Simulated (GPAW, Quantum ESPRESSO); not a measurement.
## Core-hole calculation of the O K edge in PbO2 (Fm-3m)

Aim: the O K edge of PbO2 (Fm-3m) by two routes, a Lanczos recursion (XSpectra) and a sum over empty bands (GPAW), to see which features are robust.

Method: core-hole supercells, plane-wave PAW LDA, without spin-orbit coupling (first program; GPAW 26.7.0 follows as the second), in Quantum ESPRESSO 7.5.

## (1) Set-up

The structure is cubic, space group Fm-3m (No. 225). The conventional cell has a = 5.404 Å, b = 5.404 Å, c = 5.404 Å, α = 90.00°, β = 90.00°, γ = 90.00°. Nearest to Pb lie 8 O at 2.34 Å. Nearest to O lie 4 Pb at 2.34 Å. Farther neighbours and most contacts between anions are not listed.

## (2) Ground state of the crystal (Quantum ESPRESSO)

The ground state comes first: it tells whether the system has a gap, which decides how the excited electron is treated.

Contents of scf.in:

```
&control
   calculation='scf', prefix='x', pseudo_dir='../pp', outdir='tmp', tprnfor=.true.
/
&system
   ibrav=0, nat=3, ntyp=3, nbnd=17
   ecutwfc=50, ecutrho=360
   occupations='smearing', smearing='mv', degauss=0.015
/
&electrons
   conv_thr=3.0e-08, electron_maxstep=120
   mixing_beta=0.5
/
ATOMIC_SPECIES
Pb 1.0 Pb.lda-dn-kjpaw.UPF
O3 1.0 O.lda-n-kjpaw.UPF
O 1.0 O.lda-n-kjpaw.UPF
CELL_PARAMETERS angstrom
  0.00000000 2.70199200 2.70199200
  2.70199200 0.00000000 2.70199200
  2.70199200 2.70199200 0.00000000
ATOMIC_POSITIONS crystal
Pb   0.00000000 0.00000000 0.00000000
O3   0.75000000 0.75000000 0.75000000
O    0.25000000 0.25000000 0.25000000
K_POINTS automatic
9 9 9 0 0 0
```

Contents of Pb.lda-dn-kjpaw.ld1.in:

```
&input
   title='Pb', zed=82., rel=1, iswitch=3, dft='PZ',
   config='[Xe] 4f14 6s2 6p2 5d10'
/
&inputp
   file_pseudopw='Pb.lda-dn-kjpaw.UPF', author='',
   lpaw=.true.,
   pseudotype=3,
   lloc=-1,
   rcloc=2.1,
   which_augfun='PSQ',
   rmatch_augfun_nc=.true.,
   nlcc=.true.,
   new_core_ps=.true.,
   rcore=1.6,
   tm=.true.,
   lgipaw_reconstruction=.true., use_paw_as_gipaw=.true.
/
6
6S  1  0  2.00  0.00  1.70  2.00  0.0
6S  1  0  0.00  4.00  1.70  2.00  0.0
6P  2  1  2.00  0.00  2.20  2.40  0.0
6P  2  1  0.00  6.00  2.20  2.40  0.0
5D  3  2 10.00  0.00  1.40  1.60  0.0
5D  3  2  0.00  6.70  1.40  1.60  0.0
```

Contents of O.lda-n-kjpaw.ld1.in:

```
&input
   title='O', zed=8., rel=1, iswitch=3, dft='PZ',
   config='[He] 2s2 2p4'
/
&inputp
   file_pseudopw='O.lda-n-kjpaw.UPF', author='',
   lpaw=.true.,
   pseudotype=3,
   lloc=-1,
   rcloc=1.1,
   which_augfun='PSQ',
   rmatch_augfun_nc=.true.,
   nlcc=.true.,
   new_core_ps=.true.,
   rcore=0.7,
   tm=.true.,
   lgipaw_reconstruction=.true., use_paw_as_gipaw=.true.
/
4
2S  1  0  2.00  0.00  1.00  1.30  0.0
2S  1  0  0.00  1.00  1.00  1.30  0.0
2P  2  1  4.00  0.00  0.90  1.35  0.0
2P  2  1  0.00  0.05  0.90  1.35  0.0
```

The run is started by

```sh
$ OMP_NUM_THREADS=1 mpirun --oversubscribe --bind-to none -np 4 pw.x -nk 4 -in scf.in > scf.out
```

What it wrote:

```text
     [... banner and references ...]
using ibrav=0 with symmetry is DISCOURAGED, use correct ibrav instead

     G-vector sticks info
     --------------------

     Using Slab Decomposition

     bravais-lattice index     =            0
     lattice parameter (alat)  =       7.2210  a.u.
     unit-cell volume          =     266.2434 (a.u.)^3
     number of atoms/cell      =            3
     number of atomic types    =            3
     number of electrons       =        26.00
     number of Kohn-Sham states=           17
     kinetic-energy cutoff     =      50.0000  Ry
     charge density cutoff     =     360.0000  Ry
     scf convergence threshold =      3.0E-08
     mixing beta               =       0.5000
     number of iterations used =            8  plain     mixing
     Exchange-correlation= SLA  PZ   NOGX NOGC
                           (   1   1   0   0   0   0   0)

     celldm(1)=   7.221010  celldm(2)=   0.000000  celldm(3)=   0.000000
     celldm(4)=   0.000000  celldm(5)=   0.000000  celldm(6)=   0.000000

     crystal axes: (cart. coord. in units of alat)
               a(1) = (   0.000000   0.707107   0.707107 )
               a(2) = (   0.707107   0.000000   0.707107 )
               a(3) = (   0.707107   0.707107   0.000000 )

     reciprocal axes: (cart. coord. in units 2 pi/alat)
               b(1) = ( -0.707107  0.707107  0.707107 )
               b(2) = (  0.707107 -0.707107  0.707107 )
               b(3) = (  0.707107  0.707107 -0.707107 )

     PseudoPot. #1 for Pb:     Pseudo is Projector augmented-wave + core cor, Zval = 14.0

     ../pp/O.lda-n-kjpaw.UPF
     Pseudo is Projector augmented-wave + core cor, Zval =  6.0
     Shape of augmentation charge: PSQ
     Using radial grid of 1095 points,  4 beta functions with:
                l(1) =   0
                l(2) =   0
                l(3) =   1
                l(4) =   1
     Q(r) pseudized with 0 coefficients

     ../pp/O.lda-n-kjpaw.UPF
     Pseudo is Projector augmented-wave + core cor, Zval =  6.0
     Shape of augmentation charge: PSQ
     Using radial grid of 1095 points,  4 beta functions with:
                l(1) =   0
                l(2) =   0
                l(3) =   1
                l(4) =   1
     Q(r) pseudized with 0 coefficients

     atomic species   valence    mass     pseudopotential
     Pb               14.00     1.00000     Pb( 1.00)
     O3                6.00     1.00000     O ( 1.00)
     O                 6.00     1.00000     O ( 1.00)

     24 Sym. Ops. (no inversion) found

   Cartesian axes

     site n.     atom                  positions (alat units)
         1        Pb     tau(   1) = (   0.0000000   0.0000000   0.0000000  )
         2        O3     tau(   2) = (   1.0606602   1.0606602   1.0606602  )
         3        O      tau(   3) = (   0.3535534   0.3535534   0.3535534  )

     number of k points=    35  Marzari-Vanderbilt smearing, width (Ry)=  0.0150
                       cart. coord. in units 2pi/alat
        k(    1) = (   0.0000000   0.0000000   0.0000000), wk =   0.0027435
        k(    2) = (   0.0785674   0.0785674  -0.0785674), wk =   0.0219479
        k(    3) = (   0.1571348   0.1571348  -0.1571348), wk =   0.0219479
        k(    4) = (   0.2357023   0.2357023  -0.2357023), wk =   0.0219479
        k(    5) = (   0.3142697   0.3142697  -0.3142697), wk =   0.0219479
[...]
k(   33) = (  -0.0785674  -0.5499719   0.7071068), wk =   0.0658436
        k(   34) = (  -0.0000000  -0.4714045   0.6285394), wk =   0.0658436
        k(   35) = (  -0.0785674  -0.3928371   0.7071068), wk =   0.0658436

     Dense  grid:    30731 G-vectors     FFT dimensions: (  45,  45,  45)

     Smooth grid:    12675 G-vectors     FFT dimensions: (  36,  36,  36)

     Initial potential from superposition of free atoms

     starting charge      25.9982, renormalised to      26.0000
[...]
WARNING: integrated charge=    26.00006376, expected=    26.00000000

     total energy              =    -929.57765495 Ry
     estimated scf accuracy    <       0.01452152 Ry

[...]
WARNING: integrated charge=    26.00004823, expected=    26.00000000

[...]
WARNING: integrated charge=    26.00000287, expected=    26.00000000

[...]
WARNING: integrated charge=    26.00000399, expected=    26.00000000

[...]
total energy              =    -929.57934831 Ry
[...]
iteration # 18     ecut=    50.00 Ry     beta= 0.50
     Davidson diagonalization with overlap
     ethr =  2.10E-09,  avg # of iterations =  1.0

     total energy              =    -929.57934722 Ry
     estimated scf accuracy    <       0.00000206 Ry

     iteration # 19     ecut=    50.00 Ry     beta= 0.50
     Davidson diagonalization with overlap
     ethr =  2.10E-09,  avg # of iterations =  4.0

     total energy              =    -929.57934768 Ry
     estimated scf accuracy    <       0.00000005 Ry

     iteration # 20     ecut=    50.00 Ry     beta= 0.50
     Davidson diagonalization with overlap
     ethr =  1.92E-10,  avg # of iterations =  2.0

     End of self-consistent calculation

          k = 0.0000 0.0000 0.0000 (  1639 PWs)   bands (ev):

    -8.8462  -6.1296  -6.1296  -6.1296  -5.8769  -5.8769  -5.8664   6.6489
     7.4783   7.4783   7.4783   8.2449   8.2449   8.2449  16.2212  16.2212
    16.2212

          k = 0.0786 0.0786-0.0786 (  1573 PWs)   bands (ev):

    -8.7429  -6.6136  -6.1142  -6.1142  -5.8777  -5.8777  -5.3706   5.7250
     7.2483   7.3683   7.3683   8.2257   8.2257   9.2224  15.9563  16.4778
    16.4778

          k = 0.1571 0.1571-0.1571 (  1579 PWs)   bands (ev):

    -8.4824  -7.0701  -6.0815  -6.0815  -5.8736  -5.8736  -4.8909   4.4133
[...]
17.1589

          k = 0.2357 0.2357-0.2357 (  1609 PWs)   bands (ev):

[...]
18.0166

          k = 0.3143 0.3143-0.3143 (  1580 PWs)   bands (ev):

[...]
18.6548

          k = 0.1571 0.0000-0.0000 (  1575 PWs)   bands (ev):

[...]
k =-0.2357-0.3928 0.3928 (  1579 PWs)   bands (ev):

[...]
k =-0.1571-0.3143 0.3143 (  1590 PWs)   bands (ev):

[...]
k =-0.0786-0.2357 0.2357 (  1583 PWs)   bands (ev):

[...]
k =-0.0000-0.1571 0.1571 (  1576 PWs)   bands (ev):

[...]
k =-0.1571-0.4714 0.4714 (  1586 PWs)   bands (ev):

[...]
k = 0.3143 0.1571-0.0000 (  1587 PWs)   bands (ev):

[...]
k = 0.3928 0.2357-0.0786 (  1593 PWs)   bands (ev):

[...]
k = 0.4714 0.1571-0.0000 (  1600 PWs)   bands (ev):

[...]
k =-0.0786-0.5500 0.7071 (  1590 PWs)   bands (ev):

[...]
19.4056

          k =-0.0000-0.4714 0.6285 (  1601 PWs)   bands (ev):

[...]
4.7780   5.8227   7.9410   9.0813   9.3701  11.4777  16.8489  18.2384
    19.0427

          k =-0.0786-0.3928 0.7071 (  1599 PWs)   bands (ev):

    -7.8306  -7.7559  -5.9541  -5.8777  -5.8560  -5.0877  -4.7206   1.3284
     4.6906   6.5250   7.1799   9.0518   9.4057  11.5821  17.2333  18.1935
    18.6462

     the Fermi energy is     9.4007 ev

!    total energy              =    -929.57934769 Ry
     total all-electron energy =    -42040.805049 Ry
     estimated scf accuracy    <          1.4E-09 Ry
     smearing contrib. (-TS)   =       0.00211553 Ry
     internal energy E=F+TS    =    -929.58146322 Ry

     The total energy is F=E-TS. E is the sum of the following terms:
     one-electron contribution =     -30.87725119 Ry
     hartree contribution      =      38.87323446 Ry
     xc contribution           =     -46.81865924 Ry
     ewald contribution        =    -154.39155991 Ry
     one-center paw contrib.   =    -736.36722734 Ry

     convergence has been achieved in  20 iterations

     Forces acting on atoms (cartesian axes, Ry/au):

     atom    1 type  1   force =    -0.00000000    0.00000000    0.00000000
     atom    2 type  2   force =     0.00000000   -0.00000000   -0.00000000
     atom    3 type  3   force =    -0.00000000   -0.00000000   -0.00000000

     Total force =     0.000000     Total SCF correction =     0.000000

     XML data file, charge density, pseudopotentials, collected wavefunctions

=------------------------------------------------------------------------------=
   JOB DONE.
=------------------------------------------------------------------------------=
```

Wall time 9.5 s (4 MPI ranks of Arm Neoverse V2, shared host); peak memory 0.09 GiB; 38 s of CPU time.

Absorbing atoms carry a label of their own (element plus a letter or digit), as the spectrum program needs them as separate species.

The mesh shows no gap, so the system is treated as a metal and the core electron is put at the Fermi level (neutral cell).

## (3) Spectrum without a core hole, O atom 2 (Quantum ESPRESSO)

This cheap baseline ignores the attraction of the hole: it shows the absorber's empty states as they are in the ground state.

The absorber has 4 Pb at 2.34 Å (tetrahedral, site symmetry -43m).

Contents of xspectra.in:

```
&input_xspectra
   calculation='xanes_dipole', edge='K'
   prefix='x', outdir='tmp', xiabs=2, xe0=9.4007
   xonly_plot=.false., x_save_file='xanes.sav'
   xniter=3000, xcheck_conv=20, xerror=0.005
   xcoordcrys=.false., xepsilon(1)=1, xepsilon(2)=0, xepsilon(3)=0
/
&plot
   xnepoint=413, xemin=-10, xemax=45, terminator=.true., cut_occ_states=.true.
   xgamma=0.4
/
&pseudos
   filecore='../O.wfc'
/
&cut_occ
   cut_desmooth=0.1, cut_stepl=0.05, cut_stepu=0.05, cut_ierror=1e-5
/
9 9 9 0 0 0
```

The run is started by

```sh
$ OMP_NUM_THREADS=1 mpirun --oversubscribe --bind-to none -np 4 xspectra.x -nk 4 -in xspectra.in > xspectra.out
```

What it wrote:

```text
     [... banner and references ...]
Reading input_file

     calculation: xanes_dipole

     xepsilon  [cartesian coordinates]:   1.000000   0.000000   0.000000

     xonly_plot: FALSE
        => complete calculation: Lanczos + spectrum plot

     filecore (core-wavefunction file): ../O.wfc

     main plot parameters:
        cut_occ_states: TRUE
        gamma_mode:  constant
        -> using xgamma [eV]:  0.40
        xemin [eV]: -10.00
        xemax [eV]:  45.00
        xnepoint:  413
        xe0 [eV]:   9.400700 (energy zero read in input file)

[...]
Results of STEP 1 successfully written in x_save_file
     x_save_file name:
     ->  xanes.sav
     x_save_file version:  2

     ... End STEP 1 ...

     ... Begin STEP 2 ...

     The spectrum is calculated using the following parameters:
        xe0 [eV]:    9.4007
        the occupied states are elimintate from the spectrum
        xemin [eV]: -10.00
        xemax [eV]:  45.00
        xnepoint:  413
        constant broadening parameter [eV]:    0.400
        Core level energy [eV]:  -543.1
         (from electron binding energy of neutral atoms in X-ray data booklet)

     Cross-section successfully written in xanes.dat

     ... End STEP 2 ...

                                END JOB XSpectra
```

It took 40 s on 4 MPI ranks; peak memory 0.1 GiB.

The O K spectrum, O atom 2, no core hole (energy from the energy zero of the input (xe0, at the border of filled and empty states); intensity scaled to a mean of 1 over the first 20 eV; the points at xe0, where the cut of filled states can leave a spike, are interpolated):

```
E (eV)  intensity
  -2.0       0.07
  -1.5       0.09
  -1.0       0.14
  -0.5       0.24
   0.0       0.44
   0.5       0.65
   1.0       1.00
   1.5       1.91
   2.0       3.08
   2.5       2.20
   3.0       0.79
   3.5       0.39
   4.0       0.26
   4.5       0.21
   5.0       0.22
   5.5       0.31
   6.0       0.54
   6.5       0.91
   7.0       1.22
   7.5       1.22
   8.0       1.24
   8.5       1.73
   9.0       2.52
   9.5       2.36
  10.0       1.94
  10.5       1.36
  11.0       0.82
  11.5       0.49
  12.0       0.40
  12.5       0.35
  13.0       0.36
  13.5       0.33
  14.0       0.30
  14.5       0.45
  15.0       0.80
  15.5       0.82
  16.0       0.66
  16.5       0.58
  17.0       0.55
  17.5       0.91
  18.0       1.33
  18.5       1.42
  19.0       1.41
  19.5       1.22
  20.0       1.03
  20.5       0.87
  21.0       0.98
  21.5       1.38
  22.0       1.22
  22.5       0.79
  23.0       0.61
  23.5       0.52
  24.0       0.41
  24.5       0.39
  25.0       0.42
  25.5       0.52
  26.0       0.51
  26.5       0.51
  27.0       0.52
  27.5       0.45
  28.0       0.46
  28.5       0.42
  29.0       0.39
  29.5       0.40
  30.0       0.46
  30.5       0.59
  31.0       0.85
  31.5       1.06
  32.0       1.12
```

Main maxima below 24 eV (height): 2.1 eV (3.19), 7.2 eV (1.29), 9.1 eV (2.57), 15.2 eV (0.88), 18.8 eV (1.44) and 21.6 eV (1.39). A K edge sees empty p states on the absorber.

## (4) Another broadening

The final state's lifetime shortens with energy, so measured features broaden above the edge; the saved Lanczos coefficients are redrawn with a width that grows.

Contents of xspectra_plot.in:

```
&input_xspectra
   calculation='xanes_dipole', edge='K'
   prefix='x', outdir='tmp', xiabs=2, xe0=9.4007
   xonly_plot=.true., x_save_file='xanes.sav'
   xniter=3000, xcheck_conv=20, xerror=0.005
   xcoordcrys=.false., xepsilon(1)=1, xepsilon(2)=0, xepsilon(3)=0
/
&plot
   xnepoint=413, xemin=-10, xemax=45, terminator=.true., cut_occ_states=.true.
   gamma_mode='variable', gamma_energy(1)=4, gamma_energy(2)=25, gamma_value(1)=0.3, gamma_value(2)=2.5
/
&pseudos
   filecore='../O.wfc'
/
&cut_occ
   cut_desmooth=0.1, cut_stepl=0.05, cut_stepu=0.05, cut_ierror=1e-5
/
9 9 9 0 0 0
```

The run is started by

```sh
$ OMP_NUM_THREADS=1 xspectra.x -in xspectra_plot.in > xspectra_plot.out
```

What it wrote:

```text
     [... banner and references ...]
Reading input_file
     -------------------------------------------------------------------------

     calculation: xanes_dipole

     xonly_plot: TRUE
        => only the spectrum plot

     main plot parameters:
        cut_occ_states: TRUE
        gamma_mode:  variable
        -> first, constant up to point ( 4.00, 0.30) [eV]
        -> then, linear up to point (25.00, 2.50) [eV]
        -> finally, constant up to xemax
        xemin [eV]: -10.00
        xemax [eV]:  45.00
        xnepoint:  413
[...]
xemin [eV]: -10.00
        xemax [eV]:  45.00
        xnepoint:  413
        energy-dependent broadening parameter:
         -> first, constant up to point ( 4.00, 0.30) [eV]
         -> then, linear up to point (25.00, 2.50) [eV]
         -> finally, constant up to xemax
        Core level energy [eV]:  -543.1
         (from electron binding energy of neutral atoms in X-ray data booklet)

     Cross-section successfully written in xanes.dat

     -------------------------------------------------------------------------
                                END JOB XSpectra
     -------------------------------------------------------------------------
[key lines of the parts left out:]
Fermi level [eV]:   9.4057
```

Run time: 6.1 s. Hardware: 1 MPI rank; peak memory 0.08 GiB.

With a Lorentzian half width 0.3 eV up to 4 eV, rising linearly to 2.5 eV at 25 eV, the maxima are 2.1 eV (3.88), 9.1 eV (1.98) and 18.8 eV (1.02).

## (5) Reference energy of the supercell (Quantum ESPRESSO)

The photon energy needs a difference of total energies, so the cell and mesh of the coming hole run are first run without a hole.

Contents of scf.in:

```
&control
   calculation='scf', prefix='x', pseudo_dir='../pp', outdir='tmp', tprnfor=.true.
/
&system
   ibrav=0, nat=12, ntyp=2, nbnd=64
   ecutwfc=50, ecutrho=360
   occupations='smearing', smearing='mv', degauss=0.015
/
&electrons
   conv_thr=1.2e-07, electron_maxstep=120
   mixing_beta=0.5
/
ATOMIC_SPECIES
Pb 1.0 Pb.lda-dn-kjpaw.UPF
O 1.0 O.lda-n-kjpaw.UPF
CELL_PARAMETERS angstrom
  0.00000000 0.00000000 5.40398400
  5.40398400 0.00000000 0.00000000
  0.00000000 5.40398400 0.00000000
ATOMIC_POSITIONS crystal
Pb   0.00000000 0.00000000 0.00000000
Pb   0.00000000 0.50000000 0.50000000
Pb   0.50000000 0.50000000 0.00000000
Pb   0.50000000 0.00000000 0.50000000
O    0.75000000 0.75000000 0.75000000
O    0.75000000 0.25000000 0.25000000
O    0.25000000 0.25000000 0.75000000
O    0.25000000 0.75000000 0.25000000
O    0.25000000 0.25000000 0.25000000
O    0.25000000 0.75000000 0.75000000
O    0.75000000 0.75000000 0.25000000
O    0.75000000 0.25000000 0.75000000
K_POINTS automatic
5 5 5 0 0 0
```

The run is started by

```sh
$ OMP_NUM_THREADS=1 mpirun --oversubscribe --bind-to none -np 4 pw.x -nk 4 -in scf.in > scf.out
```

What it wrote:

```text
     [... banner and references ...]
[banner, memory and clock lines left out]
Found identity + (  0.0000 -0.5000 -0.5000) symmetry
     This is a supercell, fractional translations are disabled
     using ibrav=0 with symmetry is DISCOURAGED, use correct ibrav instead

     G-vector sticks info

     bravais-lattice index     =            0
     lattice parameter (alat)  =      10.2120  a.u.
     unit-cell volume          =    1064.9734 (a.u.)^3
[...]
atom    3 type  1   force =     0.00000000    0.00000000    0.00000000
[...]
atom   11 type  2   force =    -0.00000301    0.00000301   -0.00000301
     atom   12 type  2   force =     0.00000301   -0.00000301   -0.00000301

     Total force =     0.000015     Total SCF correction =     0.000040
     SCF correction compared to forces is large: reduce conv_thr to get better values

     XML data file, charge density, pseudopotentials, collected wavefunctions
[key lines of the parts left out:]
!    total energy              =   -3718.31798767 Ry
the Fermi energy is     9.4433 ev
convergence has been achieved in  14 iterations
```

It took 37 s on 4 MPI ranks; peak memory 0.25 GiB.

Reference energy: -2287977.177 eV with the cores included.

(Continued in part 2 of 4.)

[Banner, clock and machine lines of the logs are left out without a mark of their own.]

[Logs are printed without paths, hosts, clocks, repeated set-up lines and the standing remarks that a program may print on its own settings, such as how far it seeks lower states.]

[Hosts, paths, dates, database ids (printed as entryN), source tags and the programs' standing remarks are cut or masked in the printed files.]

[Lists of maxima count a maximum above −3 eV only where it reaches 4 % of the highest in the window and stands out from its surroundings by 2 % of it (1.5 % where it reaches 55 %); shoulders and weaker maxima are passed over, and of the rest the first, up to two pre-edge ones and the few strongest are named.]
